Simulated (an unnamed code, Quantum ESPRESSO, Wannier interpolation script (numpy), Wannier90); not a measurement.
# Berry curvature and Hall response of free-standing triangular Pd monolayer, spacing 3.069 A, part 3 of 3

Wanted: a Wannier model of free-standing triangular Pd monolayer, spacing 3.069 A with spin–orbit coupling, checked against the run, and its Hall response.

Quantum ESPRESSO and Wannier90; PBEsol, plane waves, spinors with spin–orbit coupling; Wannier interpolation.

So far. Step 2 (Self-consistent run): The run ends ferromagnetic, in the typed pattern.

In doubt: a PseudoDojo file used here is known to give poor structures and forces, which bears on pressures, cells, forces and phonons.

**9. Sums over the zone**

Level of this step: Wannier interpolation of PBEsol plane-wave DFT on spinors with spin-orbit coupling, PseudoDojo norm-conserving fully relativistic potentials; rigid bands, intrinsic parts; majority spin along the axis (Wannier interpolation script (numpy)).

Now the model is summed over the zone. Several meshes show the convergence; the finer ones use the symmetry of the state to skip equivalent points.

A script takes Wannier90's subspace and gauge as they are, with no iterations of its own, and reads the exact spin matrices. Pairs of states closer than 0.02 eV are damped in the spin and orbital sums (the key broadening serves the optics alone). Meshes are rounded to multiples of the Wannier mesh, and the results are averaged over the point group, which imposes its zeros and equalities. The key l_leaves_out drops the listed p shells from the orbital operator. The cell holds 14.0 Å along the normal, vacuum included. Logs give S/cm of that cell; tables and results give the sheet's conductance, and components with a current or field along the normal have no meaning. The axis is that of the majority spin, which the programs print as a positive magnetization.

The input, berry.in:

```
seed = w
model = wannier90
reduce_mesh = true
fermi_energy = -2.63600
temperature = 100
threads = 4
electrons = 10
moments = 0.000 -0.000 0.364
meshes = 60 60 1  130 130 1  195 195 1
outer_window = -5.9 25.78
frozen_window = -5.9 0.36
l_leaves_out = 2  # p shells of the metals
broadening = 0.2
plane = -0.5 -0.5 -0.0  1 0 0  0 1 0
plane_points = 61
node_window = 0.2
node_mesh = 14
```

On the command line:

```console
$ python berry.py berry.in
```

What it wrote:

```text
Wannier interpolation of Berry-phase quantities

 bands 81, functions 18, k-points 25 (5 5 1), neighbours 8
 states in the outer window: 70 to 80; frozen: 10 to 14
 subspace: Omega_I = 15.9423 A^2 [...]; least singular value of the projections 2.24e-01; [...]; share on the trial orbitals 0.9914
 total spread 20.5978 A^2
   n      centre (A)                     spread (A^2)
   1    0.4044   -0.3122    6.4409     1.3293
   2   -0.3068   -0.1115    7.7808     1.3256
   3   -0.3531   -0.3796    7.5340     1.3328
   4    0.3007    0.1094    6.2099     1.3232
   5    0.5363   -0.0711    7.5283     1.3377
   6    0.6053    0.0401    7.3802     1.3449
[...]
sums are averaged over 24 operations of the point group (12 with time reversal)
 Fermi level of the model for 10 electrons at 100 K: -2.6303 eV (+6 meV from the typed one)
 model ready after 1 s

 anomalous Hall conductivity at the Fermi level (S/cm)
   mesh            T = 0: yz          zx          xy    |  T: yz          zx          xy       seconds   points summed
   60   60    1          0.0         0.0       576.8  |         0.0         0.0       524.5       0.5      3600
  130  130    1          0.0         0.0       466.3  |         0.0         0.0       553.6       0.3      1750
  195  195    1          0.0         0.0       500.5  |         0.0         0.0       522.8       0.5      3675
 mesh 60 60 1: spin Hall z:xy x:yz y:zx      33.8      -0.4      -3.2; orbital       2.2    -228.0    -489.3; Nernst   0.000   0.000   1.397
 mesh 130 130 1: spin Hall z:xy x:yz y:zx      38.3      -0.2      -3.2; orbital      13.5    -227.8    -491.2; Nernst   0.000   0.000   1.657
 mesh 195 195 1: spin Hall z:xy x:yz y:zx      37.0      -0.3      -3.2; orbital      14.0    -227.9    -492.3; Nernst   0.000   0.000   1.572
 largest part removed by the averaging on the shifted mesh 60 60 1 (noise of model and mesh): ahc 0, shc 160, ohc 164

 at the Fermi level, T = 100 K: states below 9.999, density of states 4.890 /eV a cell
 anomalous Nernst conductivity yz zx xy (A/(m K)):     0.000     0.000     1.572
 plasma energies xx yy zz (eV):    2.157    2.157    0.000
 spin moment of the model (muB):    0.000    0.000    0.317
 orbital moment about the atoms (muB):   0.0000   0.0000   0.1296
 spin Hall conductivity ((hbar/e) S/cm); rows current, columns field
   x         0.0        0.0        0.0
             0.0        0.0       -0.3
             0.0        3.2        0.0
   y         0.0        0.0        0.3
             0.0        0.0        0.0
            -3.2        0.0        0.0
   z         0.0       37.0        0.0
           -37.0        0.0        0.0
             0.0        0.0        0.0
 orbital (atom-centred) Hall conductivity ((hbar/e) S/cm); rows current, columns field
   x         0.0        0.0        0.0
             0.0        0.0     -227.9
             0.0      492.3        0.0
   y         0.0        0.0      227.9
             0.0        0.0        0.0
          -492.3        0.0        0.0
   z         0.0       14.0        0.0
           -14.0        0.0        0.0
             0.0        0.0        0.0
[...]
curvature map on 61 x 61 points: largest |Omega| x y z (A^2)        0.5        0.7       89.3

 touching points of neighbouring bands within 0.2 eV: 2 found (0 s; the search isn't exhaustive)
    k (fractional)              lower band  E-EF (eV)  Chern number
  -0.2922   0.3534   0.0000        9      -0.106 line or unresolved
   0.0407   0.2945   0.0000        9      -0.090 line or unresolved

 done after 3 s
```

Wall time 3.3 s (4 threads of Intel Xeon Platinum 8375C at 2.90GHz (Ice Lake), shared host); peak memory 0.16 GiB.

The model follows the run's bands within 1.5 eV of the Fermi energy to 8.1 meV r.m.s. and 38 meV at worst, inside the 50 and 400 meV that were set as limits.

On the meshes from coarse to fine the Hall conductance at 100 K reads 1.895, 2.000 and 1.889 e²/h. The last step changes it by about 6 %.

On the meshes from coarse to fine the spin Hall component z:xy at 100 K reads 0.122, 0.138 and 0.134 (hbar/e) e²/h. The last step changes it by about 4 %.

T = 100 K, mesh [195, 195, 1]. Anomalous Hall conductivity, xy against shift of the Fermi energy, zero at the neutral filling:

```
shift of the Fermi energy (eV)  anomalous Hall conductivity, xy (e²/h)
                         -1.50                                   -1.45
                         -1.35                                  -0.781
                         -1.20                                   0.776
                         -1.05                                   0.042
                         -0.95                                  -0.283
                         -0.80                                   0.863
                         -0.65                                  -0.795
                         -0.50                                   0.362
                         -0.35                                   0.574
                         -0.20                                    1.06
                         -0.05                                    2.37
                          0.00                                    1.89
                          0.05                                    1.08
                          0.20                                   0.102
                          0.35                                    0.07
                          0.50                                   0.058
                          0.65                                   0.048
                          0.80                                    0.04
                          0.95                                   0.034
                          1.05                                    0.03
                          1.20                                   0.026
                          1.35                                   0.022
                          1.50                                   0.019
```

T = 100 K, mesh [195, 195, 1]. The anomalous Nernst conductivity, xy by shift of the Fermi energy, zero at the neutral filling:

```
shift of the Fermi energy (eV)  anomalous Nernst conductivity, xy (nA/K)
                         -1.50                                     -2.05
                         -1.40                                     0.084
                         -1.35                                     0.354
                         -1.25                                     -1.02
                         -1.20                                     -1.23
                         -1.10                                     -2.86
                         -1.00                                     -2.62
                         -0.95                                     0.615
                         -0.85                                     -0.99
                         -0.75                                      5.10
                         -0.70                                     -1.31
                         -0.60                                    -0.886
                         -0.55                                    -0.276
                         -0.45                                      3.17
                         -0.35                                       0.5
                         -0.30                                     0.731
                         -0.20                                     -4.19
                         -0.10                                     0.115
                         -0.05                                     0.473
                          0.00                                      2.20
                          0.05                                      1.19
                          0.10                                     0.942
                          0.20                                     0.055
                          0.30                                      0.01
                          0.35                                     0.006
                          0.45                                     0.008
                          0.55                                     0.007
                          0.60                                     0.007
                          0.70                                     0.004
                          0.75                                     0.004
                          0.85                                     0.004
                          0.95                                     0.003
                          1.00                                     0.003
                          1.10                                     0.003
                          1.20                                     0.003
                          1.25                                     0.003
                          1.35                                     0.003
                          1.40                                     0.003
                          1.50                                     0.003
```

Bands and moments of 0 K. Anomalous Nernst conductivity, xy against T:

```
T (K)  anomalous Nernst conductivity, xy (nA/K)
   50                                      1.25
  100                                      2.20
  150                                      2.54
  200                                      2.86
  300                                      3.48
  400                                      3.88
  500                                      3.99
```

T = 100 K, mesh [195, 195, 1]. Spin Hall conductivity, z:xy against shift of the Fermi energy, zero at the neutral filling:

```
shift of the Fermi energy (eV)  spin Hall conductivity, z:xy ((hbar/e) e²/h)
                         -1.50                                         -1.05
                         -1.40                                        -0.202
                         -1.35                                        -0.315
                         -1.25                                        -0.476
                         -1.20                                        -0.388
                         -1.10                                         0.171
                         -1.00                                        -0.941
                         -0.95                                        -0.715
                         -0.85                                        -0.419
                         -0.75                                        -0.076
                         -0.70                                        -0.146
                         -0.60                                        -0.378
                         -0.55                                        -0.575
                         -0.45                                         -0.23
                         -0.35                                          1.06
                         -0.30                                          1.37
                         -0.20                                          1.41
                         -0.10                                         0.549
                         -0.05                                         0.178
                          0.00                                         0.134
                          0.05                                         0.143
                          0.10                                         0.062
                          0.20                                         0.048
                          0.30                                         0.099
                          0.35                                         0.113
                          0.45                                         0.126
                          0.55                                         0.128
                          0.60                                         0.127
                          0.70                                         0.123
                          0.75                                         0.121
                          0.85                                         0.115
                          0.95                                         0.108
                          1.00                                         0.105
                          1.10                                         0.099
                          1.20                                         0.093
                          1.25                                          0.09
                          1.35                                         0.085
                          1.40                                         0.082
                          1.50                                         0.077
```

The orbital current is built from atom-centred L of d and f shells and p of p-block atoms; its size, and at times its sign, hang on that choice and on the model.

T = 100 K, mesh [195, 195, 1]. The orbital Hall conductivity, z:xy by shift of the Fermi energy, zero at the neutral filling:

shift of the Fermi energy (eV), orbital Hall conductivity, z:xy ((hbar/e) e²/h) and a bar from the least value:
```
    -1.50       1.95 #####################
    -1.35       1.64 ##################
    -1.20       1.07 ##############
    -1.05       1.71 ###################
    -0.95       1.99 #####################
    -0.80       2.57 ##########################
    -0.65       3.05 ##############################
    -0.50       1.81 ####################
    -0.35       1.82 ####################
    -0.20       1.76 ###################
    -0.05       0.31 #######
     0.00       0.05 #####
     0.05      -0.33 ##
     0.20      -0.59 
     0.35      -0.49 #
     0.50      -0.39 ##
     0.65      -0.31 ##
     0.80      -0.25 ###
     0.95      -0.20 ###
     1.05      -0.18 ###
     1.20      -0.15 ####
     1.35      -0.12 ####
     1.50      -0.10 ####
```

Sign(Ω) log10(1 + |Ω|/Å²), Ω along z of the filled states over k along [1.0, 0.0, 0.0] and k along [0.0, 1.0, 0.0].

Ten even steps from '_' (-1.43) to '@' (0.57), each cell a mean:
```
######==**############==++######%%==--##############====####
##******##############****##****%%==::################++--**
==**++++@@##**########**##%%##++##++--##################**--
****##@@@@##++****####****++%%@@@@##**######################
######**++--....--++**++--..__::++****######################
######****==__++************##==::++**######################
##########**--##**==========++**++==**######################
############++##++==----------==++****######################
==**##******++##++==--::......::--==************##**==------
##**%%##**==::##++==--::..______..::==++**--==**##%%****####
##**++##%%--__++++==--::..__::..__..--====**--::**@@++**####
####**++@@**::..**====--..__..::__..::--==++++__--%%##++**##
####****%%##**==--**++==::..______..::--==++##::==**##%%**##
------==**######**++****==--::......::--==++##++******##**==
######################****++==----------==++##++############
######################**==++**============**##--**##########
######################**++::::**************##__==**########
########################**++::__..--++**++--....--++**######
######################**##@@@@%%++****######**++##@@@@##****
--**##################--++##++##%%##**########**##@@++++**==
**--++################::==%%****####**##############******##
####====##############--==%%######++==############**==######
```
Columns: k along [1.0, 0.0, 0.0] from -0.5 to 0.5; rows upwards: k along [0.0, 1.0, 0.0] from -0.5 to 0.5.

**10. A check by hand**

The log gives 522.8 S/cm for a cell 14.00 Å high. A sheet's conductance is that value times the height: 522.8 S/cm × 14.00×10⁻⁸ cm = 7.319×10⁻⁵ S. One quantum is e²/h = 3.874×10⁻⁵ S, so the sheet carries 1.889 e²/h, whatever the vacuum.

**11. Summary of results**

- state: ferromagnetic
- anomalous Hall conductivity at 100 K, σ_xy: 1.889 e²/h
- anomalous Nernst conductivity at 100 K, α_xy: 2.20 nA/K
- spin Hall conductivity z:xy (spin:current,field) at 100 K: 0.134 (hbar/e) e²/h
- Wannier functions: 18, miss along the path 8.1 meV r.m.s. near the Fermi energy

What this shows: At 100 K the intrinsic Hall conductivity of the sheet is 1.89 e²/h. The spin Hall conductivity z:xy is 0.134 (hbar/e) e²/h. Within ±1.0 eV this spin Hall component is largest in size, about 1.4, with the Fermi energy shifted by -0.20 eV, and it changes sign in that range; away from zero shift the mesh wasn't checked. In doubt: the spin Hall value (on the coarsest mesh the averaging over the point group removed a part that isn't small against it). A shift of the Fermi energy by ±0.1 eV moves the largest component between 0.486 and 2.68 e²/h, so doping, disorder or another functional can change it much. The curvature on the map reaches about 89 Å². In the results only the spin Hall component with the spin along the moments is given; where spin–orbit splittings are small, it also hangs on the damping of close pairs (0.02 eV here). Only the intrinsic part is computed; wherever there are carriers, scattering adds side-jump and skew parts of either sign. The typed magnetic state was kept; it was not shown to be the lowest, and a real sample may order otherwise. The atoms were not relaxed.

[Logs and program files are shortened in this print: banners, set-up blocks, solver, clock and traceback lines can be left out without a mark of their own.]

[Logs are printed without paths, hosts, clocks, repeated set-up lines and the standing remarks that a program may print on its own settings, such as how far it seeks lower states.]

[Hosts, paths, dates, database ids (printed as entryN), source tags and the programs' standing remarks are cut or masked in the printed files.]

[Where a cell is said to come from a database of computed structures, the database is the Materials Project.]

[Lattice constants of own cells that a recipe calls measured were typed without a cited source.]

[This study's Quantum ESPRESSO runs used version 7.5.]
